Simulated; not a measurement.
# GaAs/InP: short-period superlattices, part 7 of 7

Wanted: band edges and complex bands along the stacking of GaAs/InP. The crystals are GaAs zinc blende(001) and InP zinc blende(001), on a common net of side 4.066 Å (+0.0 % and -3.5 % against typed lattice constants near PBE's). Layer spacings come from each crystal relaxed along the normal on that net, and the joins take bond lengths estimated from both crystals. The stacks are then relaxed. The first steps treat the bulk crystals alone. r2SCAN has lattice constants of its own, so the true strain differs.

r2SCAN DFT, plane waves, PAW files (the session's first sound run).

So far. Step 23 (Minibands and complex bands along the stacking, atomic …): At the listed wavevectors the last open channel is at -0.10 eV and the next at +0.85 eV on the grid. At +0.40 eV, the grid energy nearest the filling level (the middle of the gap on the SCF mesh), the slowest state at the listed wavevectors decays with κ = 0.0661 Å⁻¹, its amplitude falling by e over 15 Å. Step 24 (Relaxation, stack GaAs 16 / InP 16, atomic layers of …): The largest force component on a free atom ends at 0.0018 eV/Å.

### 26. Relaxing the interfaces, stack GaAs 20 / InP 20, atomic layers of each crystal 20×20

System of this step: GaAs (20) / InP (20). The cell holds 40 atoms: 10 As, 10 Ga, 10 P and 10 In. Its edges and angles: a = 4.066 Å, b = 4.066 Å, c = 58.272 Å, α = 90.0°, β = 90.0°, γ = 90.0°. Regions: 0: GaAs, 20 atoms (10 As and 10 Ga); 1: InP, 20 atoms (10 P and 10 In). The structure's axis is c.

The stack is relaxed at a fixed cell, since the spacings at the joins were only estimated. The total length stays as laid.

Contents of input.yaml:

```yaml
crystal:
  lattice:
    - [4.0658639918, 0.0, 0.0]
    - [0.0, 4.0658639918, 0.0]
    - [0.0, 0.0, 58.2715733733]
  atoms:
    - { symbol: As, position: [0.5, 0.0, 0.0] }
    - { symbol: Ga, position: [0.5, 0.5, 0.0239803539] }
    - { symbol: As, position: [0.0, 0.5, 0.0479607077] }
    - { symbol: Ga, position: [0.0, 0.0, 0.0719410616] }
    - { symbol: As, position: [0.5, 0.0, 0.0959214154] }
    - { symbol: Ga, position: [0.5, 0.5, 0.1199017693] }
    - { symbol: As, position: [0.0, 0.5, 0.1438821231] }
    - { symbol: Ga, position: [0.0, 0.0, 0.167862477] }
    - { symbol: As, position: [0.5, 0.0, 0.1918428308] }
    - { symbol: Ga, position: [0.5, 0.5, 0.2158231847] }
    - { symbol: As, position: [0.0, 0.5, 0.2398035385] }
    - { symbol: Ga, position: [0.0, 0.0, 0.2637838924] }
    - { symbol: As, position: [0.5, 0.0, 0.2877642462] }
    - { symbol: Ga, position: [0.5, 0.5, 0.3117446001] }
    - { symbol: As, position: [0.0, 0.5, 0.3357249539] }
    - { symbol: Ga, position: [0.0, 0.0, 0.3597053078] }
    - { symbol: As, position: [0.5, 0.0, 0.3836856616] }
    - { symbol: Ga, position: [0.5, 0.5, 0.4076660155] }
    - { symbol: As, position: [0.0, 0.5, 0.4316463693] }
    - { symbol: Ga, position: [0.0, 0.0, 0.4556267232] }
    - { symbol: P, position: [0.5, 0.0, 0.4755813443] }
    - { symbol: In, position: [0.5, 0.5, 0.5016301299] }
    - { symbol: P, position: [0.0, 0.5, 0.5276789156] }
    - { symbol: In, position: [0.0, 0.0, 0.5537277012] }
    - { symbol: P, position: [0.5, 0.0, 0.5797764868] }
    - { symbol: In, position: [0.5, 0.5, 0.6058252725] }
    - { symbol: P, position: [0.0, 0.5, 0.6318740581] }
    - { symbol: In, position: [0.0, 0.0, 0.6579228437] }
    - { symbol: P, position: [0.5, 0.0, 0.6839716294] }
    - { symbol: In, position: [0.5, 0.5, 0.710020415] }
    - { symbol: P, position: [0.0, 0.5, 0.7360692006] }
    - { symbol: In, position: [0.0, 0.0, 0.7621179862] }
    - { symbol: P, position: [0.5, 0.0, 0.7881667719] }
    - { symbol: In, position: [0.5, 0.5, 0.8142155575] }
    - { symbol: P, position: [0.0, 0.5, 0.8402643431] }
    - { symbol: In, position: [0.0, 0.0, 0.8663131288] }
    - { symbol: P, position: [0.5, 0.0, 0.8923619144] }
    - { symbol: In, position: [0.5, 0.5, 0.9184107] }
    - { symbol: P, position: [0.0, 0.5, 0.9444594857] }
    - { symbol: In, position: [0.0, 0.0, 0.9705082713] }
kpoints:
  mp_grid: { grid: [6, 6, 2] }
scf:
  occupations: { method: fixed }
  max_iter: 120
hamiltonian:
  xc: r2scan
output:
  eigenvalues: false
  forces: true
relax:
  f_tol: 0.02
  max_steps: 40
```

Run with:

```bash
> dft run input.yaml --threads 8 --pin off --max-ram 20480MiB --backend cpu --events-out ev --progress --plain --runs-dir out
```

Numbers of over 12 decimals in the logs are rounded to 6 here.

The program printed:

```text
settings of this run that can trade accuracy for cost: output.eigenvalues: false. Do not mix this run's numbers with those of runs without the same settings; the input reference describes each key
Engine: dft, aarch64-unknown-linux-gnu
Pseudopotentials: kind: paw
Pseudopotential: As, paw, valence charge 15, recommended cutoff 500 eV (meta_gga), As.paw
Pseudopotential: Ga, paw, valence charge 13, recommended cutoff 500 eV (meta_gga), Ga.paw
Pseudopotential: P, paw, valence charge 5, recommended cutoff 500 eV (meta_gga), P.paw
Pseudopotential: In, paw, valence charge 13, recommended cutoff 500 eV (meta_gga), In.paw
Functional definition: r2SCAN
  parameter k0 = 0.174
  parameter k1 = 0.065
  parameter a1 = 4.9479
  exchange = r2scan_x(k0 = k0, k1 = k1, a1 = a1)
  correlation = r2scan_c
Crystal: 40 atoms, lattice volume = 963.302 Å³
Basis set: ecut = 500 eV, 24701 PW (Γ), exchange–correlation on 120×120×1728 points (64 copies of the dense FFT grid, shifted against one another)
Bands: 276, of which v1, the nominal top of the filled ones, is band 230 counted from 1 (229 counted from 0)
Symmetry: 4 space group operations
Space group: Pmm2 (ITA 25), of the structure as read, at distance tolerance 9.9e-5 Å
k-points: 32 of 72
Non-local potential: As, projectors of the file, l = 0: 2, l = 1: 2, l = 2: 3, l = 3: 1
Non-local potential: Ga, projectors of the file, l = 0: 2, l = 1: 2, l = 2: 3, l = 3: 1
Non-local potential: P, projectors of the file, l = 0: 2, l = 1: 2, l = 2: 2
Non-local potential: In, projectors of the file, l = 0: 2, l = 1: 2, l = 2: 2, l = 3: 2
PAW form: soft (Blöchl's): semilocal exchange-correlation on the pseudo side does not see the compensation charge
PAW frozen core: As, regenerated for the run's functional (the file was generated under x = pbe(κ = 0.804, μ = 0.219515), c = pbe(β = 0.066725))
PAW frozen core: Ga, regenerated for the run's functional (the file was generated under x = pbe(κ = 0.804, μ = 0.219515), c = pbe(β = 0.066725))
PAW frozen core: P, regenerated for the run's functional (the file was generated under x = pbe(κ = 0.804, μ = 0.219515), c = pbe(β = 0.066725))
PAW frozen core: In, regenerated for the run's functional (the file was generated under x = pbe(κ = 0.804, μ = 0.219515), c = pbe(β = 0.066725))
PAW one-centre angular grid: As, 590 points (default); XC on 160 Gauss nodes
PAW one-centre angular grid: Ga, 590 points (default); XC on 160 Gauss nodes
PAW one-centre angular grid: P, 302 points (default); XC on 160 Gauss nodes
PAW one-centre angular grid: In, 590 points (default); XC on 289 of its mesh's 2783 points in the sphere
Initial density: superposition of atomic densities (neutral atoms: chi_scale 0, normalization atom), corrected by the library's trained network
Initial wavefunctions: pseudopotential atomic-orbital guess
Functional: x = r2scan, c = r2scan; τ floored in thin density (d = 2e-4 eV/Å³)
SCF iter   1: F=—  HF=-150274.321927 eV  |F-HF|=—  |Δ(HF+E_count)|=         —  Δρ=7.32e-3  dr2=3.20e-1  dr2_τ=1.54e-1  ethr=1.77e-3  ⟨swp⟩=5.4  Hψ=29119  notcnv=0  defer=1287
preconditioner: auto → Resta (q_TF=auto, 2.412 Å⁻¹)  ε∞=3.4  [insulator: Δε(μ)=0.763 eV  Ē_g=14.555 eV  n_scr=260 (ndim 8)  ℏωp=22.7 eV  f_vac=0.052  ε∞_Penn≈3.4]
SCF iter   2: F=—  HF=-150274.479571 eV  |F-HF|=—  |Δ(HF+E_count)|=   1.58e-1  Δρ=2.38e-3  dr2=4.94e-2  dr2_τ=1.36e-3  ethr=6.95e-5  ⟨swp⟩=3.2  Hψ=17456  notcnv=0  defer=1403
SCF iter   3: F=—  HF=-150274.477554 eV  |F-HF|=—  |Δ(HF+E_count)|=   2.02e-3  Δρ=1.56e-3  dr2=1.74e-2  dr2_τ=2.60e-4  ethr=1.07e-5  ⟨swp⟩=4.8  Hψ=13607  notcnv=0  defer=1408
SCF iter   4: F=—  HF=-150274.479394 eV  |F-HF|=—  |Δ(HF+E_count)|=   1.84e-3  Δρ=4.96e-4  dr2=9.02e-3  dr2_τ=4.35e-5  ethr=3.78e-6  ⟨swp⟩=3.8  Hψ=9280  notcnv=0  defer=1408
SCF iter   5: F=—  HF=-150274.479275 eV  |F-HF|=—  |Δ(HF+E_count)|=   1.19e-4  Δρ=1.64e-4  dr2=9.51e-4  dr2_τ=9.12e-6  ethr=1.96e-6  ⟨swp⟩=2.3  Hψ=10250  notcnv=0  defer=1404
SCF iter   6: F=—  HF=-150274.479295 eV  |F-HF|=—  |Δ(HF+E_count)|=   2.04e-5  Δρ=6.95e-5  dr2=6.81e-5  dr2_τ=1.28e-6  ethr=2.07e-7  ⟨swp⟩=2.3  Hψ=13461  notcnv=0  defer=1404
SCF iter   7: F=—  HF=-150274.479323 eV  |F-HF|=—  |Δ(HF+E_count)|=   2.81e-5  Δρ=2.49e-5  dr2=2.68e-5  dr2_τ=1.76e-7  ethr=1.48e-8  ⟨swp⟩=2.8  Hψ=15138  notcnv=0  defer=1404
SCF iter   8: F=-150274.479323 eV  HF=-150274.479325 eV  |F-HF|=1.98e-6  |Δ(HF+E_count)|=   1.64e-6  Δρ=7.90e-6  dr2=2.68e-6  dr2_τ=2.08e-8  ethr=2.17e-9  ⟨swp⟩=2.8  Hψ=28991  notcnv=0
SCF 1 converged in 8 iterations: F = -150274.479323 eV  dr2 = 2.68e-6
[...]
relax step   1: F+E_penalty+E_count = -150274.47932279 eV  Δ(F+E_penalty+E_count) = +0.000e0 eV  max|allowed force component| = 7.764e-1 eV/Å  Δτ_max = 0.0000 Å  (8 SCF iters, dr2 threshold 1.00e-5 eV, accepted)
[...]
relax step   2: F+E_penalty+E_count = -150274.51231974 eV  Δ(F+E_penalty+E_count) = -3.300e-2 eV  max|allowed force component| = 8.046e-1 eV/Å  Δτ_max = 0.1137 Å  (7 SCF iters, dr2 threshold 3.77e-5 eV, accepted)
[...]
relax step   3: F+E_penalty+E_count = -150274.55920358 eV  Δ(F+E_penalty+E_count) = -4.688e-2 eV  max|allowed force component| = 1.266e-1 eV/Å  Δτ_max = 0.0566 Å  (6 SCF iters, dr2 threshold 4.05e-5 eV, accepted)
[...]
```

The job ended after 17 min (8 threads of Arm Neoverse V2, shared host; peak memory 15 GiB).

The run was cut off at its time limit.

### 27. What came out

| Item | Value |
| --- | --- |
| gap, 2+2 layers | 0.803 eV |
| gap, 4+4 layers | 0.837 eV |
| gap, 6+6 layers | 0.847 eV |
| gap, 8+8 layers | 0.847 eV |
| gap, 10+10 layers | 0.849 eV |
| gap, 12+12 layers | 0.849 eV |
| least decay at +0.40 eV, listed points, 2+2 layers | 0.069 Å⁻¹ |
| least decay at +0.40 eV, listed points, 4+4 layers | 0.0664 Å⁻¹ |
| least decay at +0.40 eV, listed points, 6+6 layers | 0.0665 Å⁻¹ |
| least decay at +0.40 eV, listed points, 8+8 layers | 0.0663 Å⁻¹ |
| least decay at +0.40 eV, listed points, 10+10 layers | 0.0662 Å⁻¹ |
| least decay at +0.40 eV, listed points, 12+12 layers | 0.0661 Å⁻¹ |

In words: The gap is smallest for 2+2 layers and largest for 12+12, a spread of 0.046 eV (0.803 to 0.849 eV). Both layers differ between these two. r2SCAN still narrows gaps, if less than LDA and GGA do.

[Logs are printed without paths, hosts, clocks, repeated set-up lines and the standing remarks that a program may print on its own settings, such as how far it seeks lower states.]

[Hosts, paths, dates, database ids (printed as entryN), source tags and the programs' standing remarks are cut or masked in the printed files.]
